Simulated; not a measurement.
# Structural relaxation of zinc-blende AlAs, an end member of the AlAs–AlP series (64 atoms)

Aim: bring zinc-blende AlAs, an end member of the AlAs–AlP series (64 atoms) to a nearby minimum of the energy and see what moves.

Calculated with an electronic-structure code; Kohn-Sham DFT, PBE, PAW (set soft_2), plane waves.

**1. Set-up**

The cell holds 64 atoms: 32 Al and 32 As. Cell: a = 11.322 Å, b = 11.322 Å, c = 11.322 Å, α = 90.0°, β = 90.0°, γ = 90.0°. It derives from AlAs (zinc-blende), repeated 2×2×2. Zinc-blende AlAs, 2 x 2 x 2 conventional cells, 0 of 32 As sites given to P at random (x = 0.000), lattice by Vegard's rule (a = 5.661 Å); every coordinate displaced by a Gaussian of 0.07 Å.

Before any run, some limits are plain. The Brillouin zone is sampled at Γ only, in a cell whose shortest periodic width is 11 Å.

**2. Single point at the start**

The forces at the start show how far the geometry lies from a minimum of this functional.

File input.yaml:

```yaml
crystal:
  lattice:
    - [11.322, 0.0, 0.0]
    - [0.0, 11.322, 0.0]
    - [0.0, 0.0, 11.322]
  atoms:
    - { symbol: Al, position: [0.0116, 0.99117, 0.99909] }
    - { symbol: As, position: [0.12494, 0.11521, 0.12626] }
    - { symbol: Al, position: [0.99457, 0.25016, 0.24898] }
    - { symbol: As, position: [0.13181, 0.36988, 0.37472] }
    - { symbol: Al, position: [0.23621, 0.99571, 0.25178] }
    - { symbol: As, position: [0.36615, 0.1453, 0.37441] }
    - { symbol: Al, position: [0.24691, 0.27334, 0.99156] }
    - { symbol: As, position: [0.38111, 0.37197, 0.13103] }
    - { symbol: Al, position: [0.99661, 0.00797, 0.51359] }
    - { symbol: As, position: [0.1231, 0.12448, 0.63322] }
    - { symbol: Al, position: [0.01051, 0.24949, 0.75447] }
    - { symbol: As, position: [0.13004, 0.38802, 0.87963] }
    - { symbol: Al, position: [0.25226, 0.9998, 0.73667] }
    - { symbol: As, position: [0.37339, 0.12712, 0.87855] }
    - { symbol: Al, position: [0.25724, 0.26048, 0.50471] }
    - { symbol: As, position: [0.38254, 0.37199, 0.6255] }
    - { symbol: Al, position: [0.98906, 0.49724, 0.99408] }
    - { symbol: As, position: [0.13198, 0.62416, 0.12374] }
    - { symbol: Al, position: [0.00077, 0.74249, 0.26125] }
    - { symbol: As, position: [0.12698, 0.88411, 0.36084] }
    - { symbol: Al, position: [0.25878, 0.50015, 0.25243] }
    - { symbol: As, position: [0.37691, 0.62798, 0.37092] }
    - { symbol: Al, position: [0.25647, 0.76532, 0.99789] }
    - { symbol: As, position: [0.38032, 0.8765, 0.13465] }
    - { symbol: Al, position: [0.99931, 0.50434, 0.4974] }
    - { symbol: As, position: [0.12097, 0.61946, 0.62189] }
    - { symbol: Al, position: [0.00335, 0.75603, 0.74179] }
    - { symbol: As, position: [0.1342, 0.87784, 0.86804] }
    - { symbol: Al, position: [0.2557, 0.51598, 0.74673] }
    - { symbol: As, position: [0.36127, 0.62423, 0.87668] }
    - { symbol: Al, position: [0.2598, 0.74071, 0.49926] }
    - { symbol: As, position: [0.36177, 0.86574, 0.61745] }
    - { symbol: Al, position: [0.49694, 0.99231, 0.00791] }
    - { symbol: As, position: [0.63068, 0.1338, 0.12324] }
    - { symbol: Al, position: [0.50518, 0.23723, 0.24993] }
    - { symbol: As, position: [0.62633, 0.37746, 0.37136] }
    - { symbol: Al, position: [0.75239, 0.99986, 0.24908] }
    - { symbol: As, position: [0.87184, 0.12269, 0.37508] }
    - { symbol: Al, position: [0.75502, 0.25094, 0.99395] }
    - { symbol: As, position: [0.87592, 0.37447, 0.13138] }
    - { symbol: Al, position: [0.50233, 0.00939, 0.50551] }
    - { symbol: As, position: [0.62696, 0.12907, 0.62112] }
    - { symbol: Al, position: [0.50928, 0.24449, 0.74527] }
    - { symbol: As, position: [0.60969, 0.38304, 0.88375] }
    - { symbol: Al, position: [0.74945, 0.00215, 0.74684] }
    - { symbol: As, position: [0.86137, 0.12204, 0.87368] }
    - { symbol: Al, position: [0.75186, 0.24571, 0.50008] }
    - { symbol: As, position: [0.87627, 0.37059, 0.63102] }
    - { symbol: Al, position: [0.49831, 0.49619, 0.00262] }
    - { symbol: As, position: [0.61144, 0.62623, 0.11343] }
    - { symbol: Al, position: [0.49267, 0.7411, 0.25014] }
    - { symbol: As, position: [0.62254, 0.87368, 0.38495] }
    - { symbol: Al, position: [0.75479, 0.48987, 0.24678] }
    - { symbol: As, position: [0.87172, 0.61827, 0.36843] }
    - { symbol: Al, position: [0.74185, 0.75358, 0.9981] }
    - { symbol: As, position: [0.87431, 0.87537, 0.12481] }
    - { symbol: Al, position: [0.49891, 0.49839, 0.5027] }
    - { symbol: As, position: [0.62756, 0.61887, 0.62651] }
    - { symbol: Al, position: [0.50955, 0.73768, 0.74797] }
    - { symbol: As, position: [0.62304, 0.88341, 0.86905] }
    - { symbol: Al, position: [0.75482, 0.50749, 0.75737] }
    - { symbol: As, position: [0.87175, 0.63833, 0.87471] }
    - { symbol: Al, position: [0.7548, 0.75951, 0.5087] }
    - { symbol: As, position: [0.86878, 0.86923, 0.62343] }
kpoints:
  mp_grid: { grid: [1, 1, 1] }
hamiltonian:
  xc: pbe
scf:
  occupations: { method: fermi_dirac, width: 0.05 }
output:
  forces: true
  stress: true
  populations: true
  dos:
    method: { smearing: { sigma: 0.08 } }
    de: 0.1
    projected: { site_lists: { Al: [Al], As: [As] } }
  eigenvalues: true
```

Command:

```console
$ dft run input.yaml --threads 4 --pin off --max-ram 8192MiB --backend cpu --events-out ev --progress --plain --runs-dir out
```

Numbers of over 12 decimals in the logs are rounded to 6 here.

Output:

```text
Engine: dft, x86_64-unknown-linux-gnu
Pseudopotentials: kind: paw
Pseudopotential: Al, paw, valence charge 3, recommended cutoff 420 eV (normal), Al.paw
Pseudopotential: As, paw, valence charge 15, recommended cutoff 420 eV (normal), As.paw
[... 5 lines on functional and potentials left out ...]
Crystal: 64 atoms, lattice volume = 1451.341 Å³
Basis set: ecut = 420 eV, 28353 PW (Γ), exchange–correlation on 160×160×160 points (8 copies of the dense FFT grid, shifted against one another)
Bands: 352, of which v1, the nominal top of the filled ones, is band 288 counted from 1 (287 counted from 0)
Symmetry: 1 space group operations
Space group: P1 (ITA 1), of the structure as read, at distance tolerance 1.1e-4 Å
k-points: 1
[... 5 lines on functional and potentials left out ...]
Initial density: superposition of atomic densities (neutral atoms: chi_scale 0, normalization atom), corrected by the library's trained network
Initial wavefunctions: pseudopotential atomic-orbital guess
Functional: x = pbe(κ = 0.804, μ = 0.219515), c = pbe(β = 0.066725)
SCF iter   1: F=—  HF=-172617.555500 eV  |F-HF|=—  |Δ(HF+E_count)|=         —  Δρ=9.63e-4  dr2=2.35e-2  ethr=1.77e-3  ⟨swp⟩=6.0  Hψ=1344  notcnv=0  defer=35
preconditioner: auto → Resta (q_TF=auto, 2.339 Å⁻¹)  ε∞=4.5  [insulator: Δε(μ)=1.087 eV  Ē_g=8.394 eV  σ=0.050 eV  W_gap=1.00  n_scr=304 (ndim 8)  ℏωp=15.6 eV  f_vac=0.005  D(μ)=0.00/eV (n_scr^D=0)  ε∞_Penn≈4.5]
SCF iter   2: F=—  HF=-172617.545899 eV  |F-HF|=—  |Δ(HF+E_count)|=   9.60e-3  Δρ=5.77e-4  dr2=5.89e-3  ethr=4.08e-6  ⟨swp⟩=2.0  Hψ=693  notcnv=0  defer=35
SCF iter   3: F=—  HF=-172617.547314 eV  |F-HF|=—  |Δ(HF+E_count)|=   1.42e-3  Δρ=1.84e-4  dr2=7.37e-4  ethr=1.02e-6  ⟨swp⟩=2.0  Hψ=593  notcnv=0  defer=35
SCF iter   4: F=—  HF=-172617.547010 eV  |F-HF|=—  |Δ(HF+E_count)|=   3.04e-4  Δρ=8.06e-5  dr2=1.14e-4  ethr=1.28e-7  ⟨swp⟩=2.0  Hψ=593  notcnv=0  defer=35
SCF iter   5: F=—  HF=-172617.547083 eV  |F-HF|=—  |Δ(HF+E_count)|=   7.31e-5  Δρ=2.18e-5  dr2=1.05e-5  ethr=1.98e-8  ⟨swp⟩=2.0  Hψ=593  notcnv=0  defer=35
SCF iter   6: F=—  HF=-172617.546758 eV  |F-HF|=—  |Δ(HF+E_count)|=   3.26e-4  Δρ=6.06e-6  dr2=7.19e-7  ethr=1.82e-9  ⟨swp⟩=2.0  Hψ=593  notcnv=0  defer=35
SCF iter   7: F=—  HF=-172617.546759 eV  |F-HF|=—  |Δ(HF+E_count)|=   8.14e-7  Δρ=1.61e-6  dr2=8.50e-8  ethr=1.74e-11  ⟨swp⟩=13.0  Hψ=1829  notcnv=0
SCF iter   8: F=-172617.546759 eV  HF=-172617.546759 eV  |F-HF|=1.36e-8  |Δ(HF+E_count)|=   2.56e-9  Δρ=6.61e-7  dr2=9.03e-9  ethr=1.48e-11  ⟨swp⟩=5.0  Hψ=1376  notcnv=0
SCF 1 converged in 8 iterations: F = -172617.546759 eV  dr2 = 9.03e-9
  greatest PAW one-centre occupation: 0.999 electrons in one spin orbital (limit 2), on the As atom at site 19 (counted from 0), in its partial waves of l = 2
SCF converged after 8 iterations
Free energy (F): -172617.546759 eV
Harris-Foulkes:  -172617.546759 eV  (|F-HF|=1.36e-8)
Internal energy: -172617.546694 eV  (E = F + TS)
E sigma→0 (E₀):  -172617.546726 eV
Entropy (-TS):   -0.000064 eV (-0.001 meV/atom)
Fermi energy:    7.146368 eV
--- Per-component energies (eV) ---
  E_band       = -8488.131184
  E_kinetic    = 4077.577232
  E_local      = -67858.029493  (includes V_loc(G=0)·N_el)
  E_nonlocal   = -21118.810828
  E_hartree    = 36303.338623
  E_xc         = -3815.100878
  E_vxc        = -3475.404404  (∫ρ·V_xc dr)
  E_paw        = -73700.427810  (= ΣΔE_a)
  E_vpaw       = 7279.865615  (= ΣTr[D̂ρ^β])
  E_aug_tail   = 0.000185  (compensation charges beyond the density's cutoff)
  E_ewald      = -46506.093725
  E_smearing   = -0.000064  (= −TS)
  E_closure    = 0.000000  (closes the sum)
  Σ components = -172617.546759   (vs F -172617.546759, Δ=0.00e0)
--- Forces (eV/Å), atoms counted from 1 ---
  atom   1  Al    -1.27523624     0.41263775    -0.12105729
  atom   2  As    -0.23310518     1.91119120    -0.88364756
  atom   3  Al     1.12981496    -0.81141862     0.46557664
  atom   4  As    -0.83698090     0.74656194    -0.05070208
  atom   5  Al     2.84371491     1.95597477    -1.03681375
  atom   6  As     0.43901825    -2.37168511    -0.02567153
  atom   7  Al     1.17707175    -2.29080736     1.66121080
  atom   8  As    -0.17178085    -0.12071494    -0.13500570
  atom   9  Al     0.10289935    -0.66943768    -1.46190239
  atom  10  As     0.67140855     0.66815270    -0.92086667
  atom  11  Al    -1.06320049     0.42054267     0.75818034
  atom  12  As    -1.16524673     0.51500615    -1.79012537
  atom  13  Al     0.57476514     0.16628960     1.25289537
  atom  14  As     0.03959792    -0.09857139    -0.53260202
[...]
atom  63  Al    -1.54780545    -2.21589940    -1.89339281
  atom  64  As     1.61343400     1.77264436     1.23999332
  max |Σ_I F_I| component: 7.05e-6 eV/Å
--- Stress (GPa, compression-positive) ---
        3.749205       0.164813      -0.139507
        0.164807       3.754746       0.893746
       -0.139500       0.893742       3.965959
  P = ⅓ Tr σ = 3.8233 GPa (38.233 kbar)
--- Band table (eV) ---
  k-point 0: bands = ["-28.3786", "-28.3631", "-28.3600", "-28.3498", [... 336 levels ...], "11.6733", "11.7438", "11.7667", "11.8092", "11.8241", "11.8405", "11.8711", "11.9039", "11.9213", "11.9345", "11.9471", "11.9729"]
--- Löwdin populations: 64 sites ---
  site symbol       q [e]
     0     Al      2.5803
     1     As     15.3802
     2     Al      2.5650
[...]
63     As     15.3874
  spilling = 0.002966 (of n_electrons = 576.000000)
```

It took 20 s on 4 threads of Intel Xeon Platinum 8259CL at 2.50GHz (Skylake/Cascade Lake), shared host; peak memory 1.8 GiB; 62 s of CPU time.

In the SCF lines HF is the Harris–Foulkes energy and dr2 the Hartree energy of the density residual, in eV; the loop may stop once dr2 is under the threshold and the program's other checks hold. Hψ counts applications of the Hamiltonian.

The run gave:

```yaml
free_energy: -172617.5468 eV
free_energy_per_atom: -2697.1492 eV/atom
scf_cycles: 8
pressure: 3.823 GPa
r_m_s_force_component: 1.003 eV/Å
longest_force: 4.599 eV/Å
fermi_energy: 7.146 eV
spacing_of_highest_filled_and_lowest_empty_level: 1.071 eV
spilling_of_the_projection: 0.002966
```

The r.m.s. force component of 1.0 eV/Å and the pressure of 3.8 GPa set the starting point.

Length of the force by element:

| element | coordination | atoms | mean length of the force (eV/Å) | spread | least | most |
| --- | --- | --- | --- | --- | --- | --- |
| Al | all | 32 | 1.59 | 0.696 | 0.488 | 3.60 |
| As | all | 32 | 1.46 | 0.946 | 0.250 | 4.60 |

**3. Relaxation**

With the cell held, the atoms are moved downhill towards a nearby minimum.

input.yaml, the sections that differ from step 2:

```yaml
output:
  forces: true
relax:
  f_tol: 0.05
  max_steps: 200
# crystal, kpoints, hamiltonian, scf: as in step 2
```

Output:

```text
[...]
Crystal: 64 atoms, lattice volume = 1451.341 Å³
Basis set: ecut = 420 eV, 28353 PW (Γ), exchange–correlation on 160×160×160 points (8 copies of the dense FFT grid, shifted against one another)
Bands: 352, of which v1, the nominal top of the filled ones, is band 288 counted from 1 (287 counted from 0)
Symmetry: 1 space group operations
[...]
k-points: 1
[...]
SCF iter   1: F=—  HF=-172617.555500 eV  |F-HF|=—  |Δ(HF+E_count)|=         —  Δρ=9.63e-4  dr2=2.35e-2  ethr=1.77e-3  ⟨swp⟩=6.0  Hψ=1344  notcnv=0  defer=35
[...]
SCF iter   6: F=-172617.546758 eV  HF=-172617.546758 eV  |F-HF|=5.02e-7  |Δ(HF+E_count)|=   8.19e-6  Δρ=5.92e-6  dr2=6.87e-7  ethr=1.82e-9  ⟨swp⟩=1.0  Hψ=949  notcnv=0
SCF 1 converged in 6 iterations: F = -172617.546758 eV  dr2 = 6.87e-7
[...]
relax step   1: F+E_penalty+E_count = -172617.54675827 eV  Δ(F+E_penalty+E_count) = +0.000e0 eV  max|allowed force component| = 3.550e0 eV/Å  Δτ_max = 0.0000 Å  (6 SCF iters, dr2 threshold 6.25e-5 eV, accepted)
[...]
relax step   2: F+E_penalty+E_count = -172622.77669518 eV  Δ(F+E_penalty+E_count) = -5.230e0 eV  max|allowed force component| = 9.962e-1 eV/Å  Δτ_max = 0.1949 Å  (6 SCF iters, dr2 threshold 1.00e-4 eV, accepted)
[...]
relax step   3: F+E_penalty+E_count = -172623.28105116 eV  Δ(F+E_penalty+E_count) = -5.044e-1 eV  max|allowed force component| = 1.495e-2 eV/Å  Δτ_max = 0.1307 Å  (5 SCF iters, dr2 threshold 6.20e-5 eV, accepted)
[...]
relax step   4: F+E_penalty+E_count = -172623.28105874 eV  Δ(F+E_penalty+E_count) = -7.576e-6 eV  max|allowed force component| = 1.534e-2 eV/Å  Δτ_max = 0.0000 Å  (4 SCF iters, accepted)
SCF converged after 4 iterations
Free energy (F): -172623.281059 eV
[...]
Internal energy: -172623.281052 eV  (E = F + TS)
E sigma→0 (E₀):  -172623.281056 eV
Entropy (-TS):   -0.000006 eV (-0.000 meV/atom)
Fermi energy:    7.116098 eV
[...]
--- Forces (eV/Å), atoms counted from 1 ---
  atom   1  Al    -0.00155268     0.00469911    -0.00228295
  atom   2  As    -0.00063840    -0.00104950     0.00689573
  atom   3  Al    -0.00119541     0.00456520    -0.00201279
  atom   4  As     0.00142420     0.00234231     0.00000516
  atom   5  Al     0.01533612     0.00532380    -0.00940350
  atom   6  As     0.00372095    -0.00500718     0.00049401
  atom   7  Al     0.00298439    -0.01123959     0.00401625
  atom   8  As    -0.00199594     0.00250389    -0.00689000
  atom   9  Al    -0.00167786    -0.00447710    -0.00130373
  atom  10  As    -0.00145168     0.00011442    -0.00441699
  atom  11  Al    -0.00237479     0.00116070    -0.00157126
  atom  12  As    -0.00328620    -0.00004661    -0.00403057
  atom  13  Al    -0.00327211    -0.00103006     0.00610169
  atom  14  As     0.00325352    -0.00272476     0.00051956
[...]
atom  63  Al    -0.00210217    -0.00424679    -0.00732382
  atom  64  As     0.00422066     0.00431484     0.00629493
  max |Σ_I F_I| component: 1.93e-5 eV/Å
--- Relaxed structure (4 steps of the walk, 4 accepted, 0 SCFs on fresh bases) ---
  F+E_penalty+E_count = -172623.28105874 eV   max|allowed force component| = 1.534e-2 eV/Å
  atoms:
    - { symbol: Al, position: [0.000158529, 1.000430, 0.999948] }
    - { symbol: As, position: [0.125133, 0.125767, 0.124602] }
    - { symbol: Al, position: [1.000246, 0.250550, 0.249900] }
    - { symbol: As, position: [0.125116, 0.375634, 0.374959] }
[...]
- { symbol: As, position: [0.875276, 0.875770, 0.624964] }
```

The job ended after 29 s (4 threads; peak memory 1.8 GiB; 1.8 min of CPU time).

Relaxation path:

| step | energy less that of the first step (eV) | largest force component (eV/Å) |
| --- | --- | --- |
| 1 | 0.0000 | 3.5499 |
| 2 | -5.2299 | 0.9962 |
| 3 | -5.7343 | 0.0149 |
| 4 | -5.7343 | 0.0153 |

The atoms that moved most (Å):

| atom | dx | dy | dz | length |
| --- | --- | --- | --- | --- |
| Al7 | 0.037 | -0.252 | 0.094 | 0.271 |
| As6 | 0.099 | -0.220 | 0.007 | 0.241 |
| As44 | 0.177 | -0.083 | -0.098 | 0.218 |
| As32 | 0.152 | 0.111 | 0.083 | 0.206 |
| As50 | 0.154 | -0.006 | 0.126 | 0.199 |
| As20 | -0.022 | -0.093 | 0.161 | 0.187 |
| Al29 | -0.061 | -0.168 | 0.035 | 0.183 |
| Al59 | -0.105 | 0.145 | 0.020 | 0.180 |

The relaxation changed the energy by -89.6 meV/atom, and atoms moved by 0.13 Å r.m.s., 0.27 Å at most.

**4. Distances and neighbours after relaxation**

Bonds before and after, by the cutoffs listed below:

| pair | bonds before | bonds after | mean before (Å) | mean after (Å) | spread before (Å) | spread after (Å) |
| --- | --- | --- | --- | --- | --- | --- |
| Al-As | 128 | 128 | 2.457 | 2.451 | 0.106 | 0.000 |

Density 3.73 g/cm³, 22.68 Å³ an atom.

g(r), total and by pair (bins of 0.2 Å):

| r (Å) | total | Al-Al | Al-As | As-As |
| --- | --- | --- | --- | --- |
| 2.40 | 5.90 | 0.00 | 11.80 | 0.00 |
| 2.60 | 0.00 | 0.00 | 0.00 | 0.00 |
| 2.80 | 0.00 | 0.00 | 0.00 | 0.00 |
| 3.00 | 0.00 | 0.00 | 0.00 | 0.00 |
| 3.20 | 0.00 | 0.00 | 0.00 | 0.00 |
| 3.40 | 0.00 | 0.00 | 0.00 | 0.00 |
| 3.60 | 0.00 | 0.00 | 0.00 | 0.00 |
| 3.80 | 0.00 | 0.00 | 0.00 | 0.00 |
| 4.00 | 6.71 | 13.42 | 0.00 | 13.40 |
| 4.20 | 0.00 | 0.00 | 0.00 | 0.00 |
| 4.40 | 0.00 | 0.00 | 0.00 | 0.00 |
| 4.60 | 4.80 | 0.00 | 9.60 | 0.00 |
| 4.80 | 0.15 | 0.00 | 0.30 | 0.00 |
| 5.00 | 0.00 | 0.00 | 0.00 | 0.00 |
| 5.20 | 0.00 | 0.00 | 0.00 | 0.00 |
| 5.40 | 0.00 | 0.00 | 0.00 | 0.00 |
| 5.60 | 1.68 | 3.36 | 0.00 | 3.36 |
| 5.80 | 0.00 | 0.00 | 0.00 | 0.00 |
| 6.00 | 0.00 | 0.00 | 0.00 | 0.00 |
| 6.20 | 2.84 | 0.00 | 5.70 | 0.00 |
| 6.40 | 0.00 | 0.00 | 0.00 | 0.00 |
| 6.60 | 0.00 | 0.00 | 0.00 | 0.00 |
| 6.80 | 0.00 | 0.00 | 0.00 | 0.00 |
| 7.00 | 4.51 | 9.05 | 0.00 | 9.05 |
| 7.20 | 0.00 | 0.00 | 0.00 | 0.00 |
| 7.40 | 2.66 | 0.00 | 5.30 | 0.00 |
| 7.60 | 0.00 | 0.00 | 0.00 | 0.00 |
| 7.80 | 0.00 | 0.00 | 0.00 | 0.00 |

Bonds by pair of elements; cutoffs follow the first minimum of g(r), held within bounds set by covalent radii, and pairs that aren't listed don't count as bonded:

| pair A-B | cutoff (Å) | bonds | mean length (Å) | spread (Å) | shortest (Å) | B about A | A about B |
| --- | --- | --- | --- | --- | --- | --- | --- |
| Al-As | 2.88 | 128 | 2.45 | 0 | 2.45 | 4 | 4 |

How many atoms have how many bonded neighbours:

| element | mean | 4 |
| --- | --- | --- |
| Al | 4 | 32 |
| As | 4 | 32 |

Bond angles, per cent of each kind in bins of 5°:

| angle (°) | Al-As-Al | As-Al-As |
| --- | --- | --- |
| 105–110 | 100.0 | 100.0 |

Bond angles (no mean is given where the spread exceeds 20°):

| angle | count | mean (°) | spread (°) |
| --- | --- | --- | --- |
| Al-As-Al | 192 | 110 | 0.1 |
| As-Al-As | 192 | 110 | 0.1 |

Rings of the network by King's shortest-path rule, up to 12 atoms, one path for each pair of neighbours; H, halogens, alkali and alkaline-earth atoms are left out, and the last column divides by all other atoms, bonded or not:

| ring size (atoms) | rings | per network atom |
| --- | --- | --- |
| 6 | 128 | 2 |

With the cutoffs above, all Al atoms have 4 and all As atoms have 4 bonded neighbours. The Al-As-Al angle averages 110° with a spread of 0.1°. All rings counted have 6 atoms.

[end of part 1 of 2]

[Logs are printed without paths, hosts, clocks, repeated set-up lines and the standing remarks that a program may print on its own settings, such as how far it seeks lower states.]

[Hosts, paths, dates, database ids (printed as entryN), source tags and the programs' standing remarks are cut or masked in the printed files.]
